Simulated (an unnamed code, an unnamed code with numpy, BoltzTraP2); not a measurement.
# Strain and the band edges of KYSe2 (invented, chalcopyrite type), part 2 of 2

Wanted: volume and shear deformation potentials of KYSe2 (invented, chalcopyrite type), with elastic constants from the same runs. The cell was relaxed beforehand at this level; its volume lies 17.9 % under that of the starting entry.

unnamed code; DFT PBE, scalar-relativistic, plane waves, PAW.

So far. Step 5 (Strained cell: uniform, -0.5 %): The pressure is 0.31 GPa.

## Step 9: Strained cell: along z, -0.5 %

The cell differs from the one that the last finished run ended in (a 7.555 → 7.518 Å, b 7.555 → 7.518 Å, c 7.555 → 7.518 Å, α 119.5 → 119.2°, β 119.5 → 119.2°, γ 90.8 → 91.4°).

input.yaml reads:

```yaml
crystal:
  lattice:
    - [-3.8040805104, 3.8040805104, 5.2519016327]
    - [3.8040805104, -3.8040805104, 5.2519016327]
    - [3.8040805104, 3.8040805104, -5.2519016327]
  atoms:
    - { symbol: K, position: [0.0, 0.0, 0.0] }
    - { symbol: K, position: [0.75, 0.25, 0.5] }
    - { symbol: "Y", position: [0.5, 0.5, 0.0] }
    - { symbol: "Y", position: [0.25, 0.75, 0.5] }
    - { symbol: Se, position: [0.375, 0.8144926337, -0.0605073663] }
    - { symbol: Se, position: [0.875, 0.4355073663, 0.0605073663] }
    - { symbol: Se, position: [0.1855073663, 0.125, 0.5605073663] }
    - { symbol: Se, position: [0.5644926337, 0.625, 0.4394926337] }
kpoints:
  mp_grid: { grid: [4, 4, 4] }
hamiltonian:
  xc: pbe
scf:
  occupations: { method: gaussian, width: 0.01 }
  n_extra_bands: 9
output:
  forces: true
  stress: true
  eigenvalues: true
  eigenstates:
    kpoints:
      - [0.0, 0.0, 0.0]
      - [-0.376424609, 0.376424609, -0.376424609]
      - [-0.376424609, 0.376424609, 0.376424609]
  write_potential: true
  volumetric_format: npy
relax:
  adjacent_minimum: "off"
  f_tol: 0.002
  max_steps: 30
```

Run with:

```sh
dft run input.yaml --threads 4 --pin off --max-ram 9216MiB --backend cpu --events-out ev --progress --plain --runs-dir out
```

The job ended after 6.7 s (4 threads of AMD EPYC 9R45, shared host; peak memory 0.93 GiB).

From the run's Fermi level; bands 1 to 52 are filled. Levels at the listed points:

```
     k1      k2       k3  band 50 (eV)  band 51 (eV)  band 52 (eV)  band 53 (eV)  band 54 (eV)  band 55 (eV)
      0       0        0        -1.947        -1.593        -1.593         1.392         1.823         2.276
-0.3764  0.3764  -0.3764        -1.695        -1.569        -1.378             2         2.034         2.319
-0.3764  0.3764   0.3764        -1.695        -1.569        -1.378             2         2.034         2.319
```

## Step 10: Deformation potentials

Levels of different cells share no zero. Differences between bands need none; single edges are taken against the potential at the nuclei and a deep semicore band.

This step: DFT PBE, scalar-relativistic, plane waves, PAW (unnamed code with numpy post-processing).

Numbers from this step:

| Quantity | Value |
| --- | --- |
| modulus for uniform scaling (Voigt) | 20.1 GPa |
| conduction volume potential | -1.676 eV, from the deepest semicore band |
| valence volume potential | -0.112 eV, from the deepest semicore band |
| longitudinal constants | 40.1, 40.1, 9.8 GPa, along x, y and z of the run's Cartesian frame, ions relaxed |
| effective acoustic potentials | 1.75, 0.83 eV, electrons and holes, as the scattering model takes them: the volume part, with a shear part where a uniaxial potential or b and d were obtained; below cubic symmetry the r.m.s. over the strain directions that were run, each counted once |
| bulk modulus | 8.1 GPa |
| volume deformation potential of the gap | -1.565 eV, dE_gap/dlnV |
| pressure coefficient of the gap | -301.3 meV/GPa |

Central differences at +-0.005; hydro per unit volume strain; mean over a degenerate set; potential at the nuclei: smooth potential under a Gaussian of 0.2 Å, mean over atoms; neither reference gives absolute potentials. Deformation, by row:

```
strain        band       point  kx (Å⁻¹)  ky (Å⁻¹)  kz (Å⁻¹)  dE/d(strain), from the electrostatic potential at the nuclei (eV)  the same from the deepest semicore band (eV)  lowest branch less the mean (eV)  highest branch less the mean (eV)
 hydro  conduction           Γ         0         0         0                                                             -0.215                                        -1.676                                 -                                  -
 hydro     valence  Γ-S_0 0.99         0    -0.622         0                                                              1.349                                        -0.112                                 -                                  -
    xx  conduction           Γ         0         0         0                                                             -0.731                                        -2.466                                 -                                  -
    xx     valence  Γ-S_0 0.99         0    -0.622         0                                                              1.745                                          0.01                                 -                                  -
    xx     valence  Γ-S_0 0.99     0.622         0         0                                                              2.411                                         0.676                                 -                                  -
    zz  conduction           Γ         0         0         0                                                              0.819                                        -0.149                                 -                                  -
    zz     valence  Γ-S_0 0.99         0    -0.622         0                                                             -0.111                                        -1.078                                 -                                  -
```

One per cent more volume, by uniform scaling, moves the gap of 2.77 eV by -16 meV.

## Step 11: Outcome

- modulus for uniform scaling (Voigt): 20.1 GPa
- conduction volume potential: -1.676 eV, from the deepest semicore band
- valence volume potential: -0.112 eV, from the deepest semicore band
- longitudinal constants: 40.1, 40.1, 9.8 GPa, along x, y and z of the run's Cartesian frame, ions relaxed
- effective acoustic potentials: 1.75, 0.83 eV, electrons and holes, as the scattering model takes them: the volume part, with a shear part where a uniaxial potential or b and d were obtained; below cubic symmetry the r.m.s. over the strain directions that were run, each counted once
- bulk modulus: 8.1 GPa
- volume deformation potential of the gap: -1.565 eV, dE_gap/dlnV
- pressure coefficient of the gap: -301.3 meV/GPa

**Reading.** The gap changes by -1.56 eV per unit of uniform volume strain, and by -301 meV per GPa of hydrostatic pressure. Uniform shrinking of the cell opens the gap. Pressure strains the axes unevenly, the soft one most, so the pressure coefficient follows from the strain along each axis and is not the volume potential over the bulk modulus. Differences between bands need no reference. Shifts of a single edge depend on the reference, and neither one used here is absolute. Spin–orbit coupling is left out, which can shift and split bands of the heavier elements. The structure was built on a prototype and is not known to exist; its stability against other structures was not tested. Below cubic symmetry pressure strains the axes unequally, so the pressure coefficient is built from the potentials along the axes and differs from −a/B.

[Launcher and loader lines and one remark on files are left out of these logs.]

[Logs are printed without paths, hosts, clocks, repeated set-up lines and the standing remarks that a program may print on its own settings, such as how far it seeks lower states.]

[Hosts, paths, dates, database ids (printed as entryN), source tags and the programs' standing remarks are cut or masked in the printed files.]
